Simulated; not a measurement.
# Residual resistivity of an alloy: Pd(111) with 4 layers of random Pd-Rh, 2x2

Aim: the residual resistivity of a random alloy, from Pd(111) with 4 layers of random Pd-Rh, 2x2 and longer regions.

Program: an electronic-structure code. Level of theory: plane-wave DFT, PBE, PAW files; ballistic transport by layer matching (Landauer), zero bias; PAW set soft_1. Results are calculated unless marked as measured.

Most raw output is cut from this account.

## 1. The structure

The cell holds 40 atoms: 36 Pd and 4 Rh. Its edges and angles: a = 5.501 Å, b = 5.501 Å, c = 22.514 Å, α = 93.5°, β = 86.5°, γ = 120.0°. It derives from Pd. Regions: lead, 24 atoms (24 Pd); scattering region, 16 atoms (4 Rh and 12 Pd). The structure is stacked along c, and the current runs across the ab planes.

## 2. With 4 alloy layers

In 4 layers a share of 0.25 of the sites is given to Rh at random. The layers about the cell's end stay perfect and serve as the lead. Disorder leaves little or no symmetry, which makes such runs dear. Energies from -0.05 to 0.05 eV in steps of 0.05 eV are too few for the program's thermal sum, so it prints no conductance; for a metal the transmission near the Fermi level serves, at a fraction of the cost.

The input, input.yaml:

```yaml
crystal:
  lattice:
    - [5.5010079149, 0.0, 0.0]
    - [-2.7505039575, 4.7640126007, 0.0]
    - [1.3752519787, -0.7940021001, 22.4577707709]
  atoms:
    - { symbol: Pd, position: [0.9916666667, 0.0083333333, 0.05] }
    - { symbol: Pd, position: [0.9916666667, 0.5083333333, 0.05] }
    - { symbol: Pd, position: [0.4916666667, 0.0083333333, 0.05] }
    - { symbol: Pd, position: [0.4916666667, 0.5083333333, 0.05] }
    - { symbol: Pd, position: [0.1416666667, 0.3583333333, 0.15] }
    - { symbol: Pd, position: [0.1416666667, 0.8583333333, 0.15] }
    - { symbol: Pd, position: [0.6416666667, 0.3583333333, 0.15] }
    - { symbol: Pd, position: [0.6416666667, 0.8583333333, 0.15] }
[... 28 atom lines left out ...]
    - { symbol: Pd, position: [0.8416666667, 0.1583333333, 0.95] }
    - { symbol: Pd, position: [0.8416666667, 0.6583333333, 0.95] }
    - { symbol: Pd, position: [0.3416666667, 0.1583333333, 0.95] }
    - { symbol: Pd, position: [0.3416666667, 0.6583333333, 0.95] }
kpoints:
  mp_grid: { grid: [5, 5, 1] }
hamiltonian:
  xc: pbe
  pseudopotentials: { kind: paw, paw: { folder: soft_1 } }
scf:
  occupations: { method: fermi_dirac, width: 0.1 }
output:
  transmission:
    leads: [[0, 4]]
    kmesh: [10, 10]
    e_range: [-0.05, 0.05]
    de: 0.05
  write_potential: true
  write_density: true
  volumetric_format: npy
```

On the command line:

```
$ dft run input.yaml --threads 4 --pin off --max-ram 15360MiB --backend cpu --events-out ev --progress --plain --runs-dir out
```

Run time: 5.6 min. Hardware: 4 threads of Arm Neoverse V1, shared host; peak memory 5 GiB.

Numbers from this step:

* free energy: -276636.4084 eV
* energy at zero smearing: -276635.2176 eV
* Fermi energy: 19.83 eV
* cell area: 26.21 Å²
* transmission per spin nearest the Fermi level: 3.142
* open channels per spin nearest the Fermi level: 5.47
* step of the lead's potential: 18.6 meV

Per spin. Transmission, zone mean against energy, zero at the Fermi level:

| energy (eV) | transmission, zone mean |
| --- | --- |
| -0.0500 | 3.62 |
| 0.0000 | 3.14 |
| 0.0500 | 2.80 |

Per spin. Table of open channels, zone mean, lead by energy, zero at the Fermi level:

| energy (eV) | open channels, zone mean, lead |
| --- | --- |
| -0.0500 | 6.43 |
| 0.0000 | 5.47 |
| 0.0500 | 4.51 |

Transmission over k1 and k2. At 0.0000 eV from the Fermi level.

Ten even steps from '0' (2.08) to '9' (4.97):
```
4633473021
0351354102
2314044010
3430661443
9754666457
3344166034
2010440413
0201453153
4120374336
9402393204
```
Columns: k1 (b1) from -0.5 to 0.4; rows upwards: k2 (b2) from -0.5 to 0.4.

Open channels over k1 and k2. At 0.0000 eV from the Fermi level.

Ten even steps from '_' (3.0) to '@' (10.0):
```
++##==::==##++..__..
..==::::::::==..____
..::::::..::::::....
++==::..++++..::==++
@@##::::++++++::::##
++++==::..++++..::==
......::::::..::::::
..____..==::::::::==
++..__..++##==::==##
@@++....++@@++....++
```
Columns: k1 (b1) from -0.5 to 0.4; rows upwards: k2 (b2) from -0.5 to 0.4.

Over the solved energies the transmission per spin lies between 2.80 and 3.62, out of 5.47 channels of the lead on average (up to 6.43).

## 3. With 8 alloy layers

In 8 layers a share of 0.25 of the sites is given to Rh at random. A fresh draw is used; the growth of the resistance with length is what counts.

System of this step: Pd(111) with 8 layers of random Pd-Rh, 2x2. The cell holds 56 atoms: 48 Pd and 8 Rh. Cell: a = 5.501 Å, b = 5.501 Å, c = 31.481 Å, α = 87.5°, β = 92.5°, γ = 120.0°. It derives from Pd. Regions: lead, 24 atoms (24 Pd); scattering region, 32 atoms (24 Pd and 8 Rh). The structure is stacked along c, and the current runs across the ab planes.

The input, input.yaml:

```yaml
crystal:
  lattice:
    - [5.5010079149, 0.0, 0.0]
    - [-2.7505039575, 4.7640126007, 0.0]
    - [-1.3752519787, 0.7940021001, 31.4408790793]
  atoms:
    - { symbol: Pd, position: [0.005952381, 0.994047619, 0.0357142857] }
    - { symbol: Pd, position: [0.005952381, 0.494047619, 0.0357142857] }
    - { symbol: Pd, position: [0.505952381, 0.994047619, 0.0357142857] }
    - { symbol: Pd, position: [0.505952381, 0.494047619, 0.0357142857] }
    - { symbol: Pd, position: [0.1845238095, 0.3154761905, 0.1071428571] }
    - { symbol: Pd, position: [0.1845238095, 0.8154761905, 0.1071428571] }
    - { symbol: Pd, position: [0.6845238095, 0.3154761905, 0.1071428571] }
    - { symbol: Pd, position: [0.6845238095, 0.8154761905, 0.1071428571] }
[... 44 atom lines left out ...]
    - { symbol: Pd, position: [0.3273809524, 0.1726190476, 0.9642857143] }
    - { symbol: Pd, position: [0.3273809524, 0.6726190476, 0.9642857143] }
    - { symbol: Pd, position: [0.8273809524, 0.1726190476, 0.9642857143] }
    - { symbol: Pd, position: [0.8273809524, 0.6726190476, 0.9642857143] }
kpoints:
  mp_grid: { grid: [5, 5, 1] }
hamiltonian:
  xc: pbe
  pseudopotentials: { kind: paw, paw: { folder: soft_1 } }
scf:
  occupations: { method: fermi_dirac, width: 0.1 }
output:
  transmission:
    leads: [[0, 4]]
    kmesh: [10, 10]
    e_range: [-0.05, 0.05]
    de: 0.05
  write_potential: true
  write_density: true
  volumetric_format: npy
```

The job ended after 17 min (4 threads; peak memory 9.4 GiB; 67 min of CPU time).

This step gave:

```
free energy                                    : -385922.7976 eV
energy at zero smearing                        : -385921.1414 eV
Fermi energy                                   : 19.88 eV
transmission per spin nearest the Fermi level  : 2.574
open channels per spin nearest the Fermi level : 5.27
step of the lead's potential                   : 2.2 meV
```

Per spin. The transmission, zone mean by energy, zero at the Fermi level:

| energy (eV) | transmission, zone mean |
| --- | --- |
| -0.0500 | 2.86 |
| 0.0000 | 2.57 |
| 0.0500 | 2.23 |

Over the solved energies the transmission per spin lies between 2.23 and 2.86, out of 5.35 channels of the lead on average (up to 6.27).

## 4. With 12 alloy layers

In 12 layers a share of 0.25 of the sites is given to Rh at random. A fresh draw is used; the growth of the resistance with length is what counts.

System of this step: Pd(111) with 12 layers of random Pd-Rh, 2x2. The cell holds 72 atoms: 60 Pd and 12 Rh. Cell: a = 5.501 Å, b = 5.501 Å, c = 40.424 Å, α = 90.0°, β = 90.0°, γ = 120.0°. It derives from Pd. Regions: lead, 24 atoms (24 Pd); scattering region, 48 atoms (36 Pd and 12 Rh). The structure is stacked along c, and the current runs across the ab planes.

The input, input.yaml:

```yaml
crystal:
  lattice:
    - [5.5010079149, 0.0, 0.0]
    - [-2.7505039575, 4.7640126007, 0.0]
    - [0.0, 0.0, 40.4239873877]
  atoms:
    - { symbol: Pd, position: [0.0, 0.0, 0.0277777778] }
    - { symbol: Pd, position: [0.0, 0.5, 0.0277777778] }
    - { symbol: Pd, position: [0.5, 0.0, 0.0277777778] }
    - { symbol: Pd, position: [0.5, 0.5, 0.0277777778] }
    - { symbol: Pd, position: [0.1666666667, 0.3333333333, 0.0833333333] }
    - { symbol: Pd, position: [0.1666666667, 0.8333333333, 0.0833333333] }
    - { symbol: Pd, position: [0.6666666667, 0.3333333333, 0.0833333333] }
    - { symbol: Pd, position: [0.6666666667, 0.8333333333, 0.0833333333] }
[... 60 atom lines left out ...]
    - { symbol: Pd, position: [0.3333333333, 0.1666666667, 0.9722222222] }
    - { symbol: Pd, position: [0.3333333333, 0.6666666667, 0.9722222222] }
    - { symbol: Pd, position: [0.8333333333, 0.1666666667, 0.9722222222] }
    - { symbol: Pd, position: [0.8333333333, 0.6666666667, 0.9722222222] }
kpoints:
  mp_grid: { grid: [5, 5, 1] }
hamiltonian:
  xc: pbe
  pseudopotentials: { kind: paw, paw: { folder: soft_1 } }
scf:
  occupations: { method: fermi_dirac, width: 0.1 }
output:
  transmission:
    leads: [[0, 4]]
    kmesh: [10, 10]
    e_range: [-0.05, 0.05]
    de: 0.05
  write_potential: true
  write_density: true
  volumetric_format: npy
```

The job ended after 33 min (4 threads; peak memory 8.3 GiB).

This step gave:

* free energy: -495208.9663 eV
* energy at zero smearing: -495206.8393 eV
* Fermi energy: 19.90 eV
* transmission per spin nearest the Fermi level: 2.290
* open channels per spin nearest the Fermi level: 5.23
* step of the lead's potential: 3 meV

Per spin. The transmission, zone mean by energy, zero at the Fermi level:

| energy (eV) | transmission, zone mean |
| --- | --- |
| -0.0500 | 2.55 |
| 0.0000 | 2.29 |
| 0.0500 | 2.06 |

Over the solved energies the transmission per spin lies between 2.06 and 2.55, out of 5.31 channels of the lead on average (up to 6.25).

## 5. The fit

This step: plane-wave DFT, PBE, PAW files; ballistic transport by layer matching (Landauer), zero bias; residual resistivity from the slope of the area resistance, atoms on the host's lattice; PAW set soft_1.

Numbers from this step:

| Property | Result |
| --- | --- |
| resistivity | 21.72 µΩ cm |
| intercept | 0.2657 fΩ m² |
| scatter about the fit | 0.02616 fΩ m² |

Resistance, by row:

| run | length (Å) | T | channels N | RA (fΩ m²) |
| --- | --- | --- | --- | --- |
| n4 | 8.983 | 3.189 | 5.47 | 0.4424 |
| n8 | 17.97 | 2.552 | 5.35 | 0.693 |
| n12 | 26.95 | 2.302 | 5.31 | 0.8326 |

The area resistance by length of the alloy:

| length of the alloy (Å) | area resistance (fΩ m²) |
| --- | --- |
| 8.98 | 0.442 |
| 17.97 | 0.693 |
| 26.95 | 0.833 |

The area resistance goes from 0.44 to 0.83 fΩ m² between 9.0 and 26.9 Å, a slope of 22 µΩ cm.

By hand from the end points: (0.8326 − 0.4424) fΩ m² / (26.95 − 8.98) Å = 22 µΩ cm, since 1 fΩ m² per Å is 1000 µΩ cm.

## 6. What came out

```yaml
resistivity_from_the_slope: 21.7 µΩ cm
area_resistance_over_8p98_a: 0.442 fΩ m²
area_resistance_over_18p0_a: 0.693 fΩ m²
area_resistance_over_26p9_a: 0.833 fΩ m²
```

The slope gives 22 µΩ cm. The points scatter by 0.026 fΩ m² about the line, with one random draw a length in a 2x2 cell, so the slope is a rough value. The lead's own channel count moves between the runs (5.47, 5.35 and 5.31), which shifts RA and the slope too. Read with a model of isotropic scattering on a spherical Fermi surface and the lead's 1.6×10¹⁵ S/m², this slope means a mean free path near 22 Å; over these lengths the model's slope is within 3 % of its bulk resistivity. The atoms sit on the host's lattice, so scattering by size misfit is left out.

[Logs are printed without paths, hosts, clocks, repeated set-up lines and the standing remarks that a program may print on its own settings, such as how far it seeks lower states.]

[Hosts, paths, dates, database ids (printed as entryN), source tags and the programs' standing remarks are cut or masked in the printed files.]
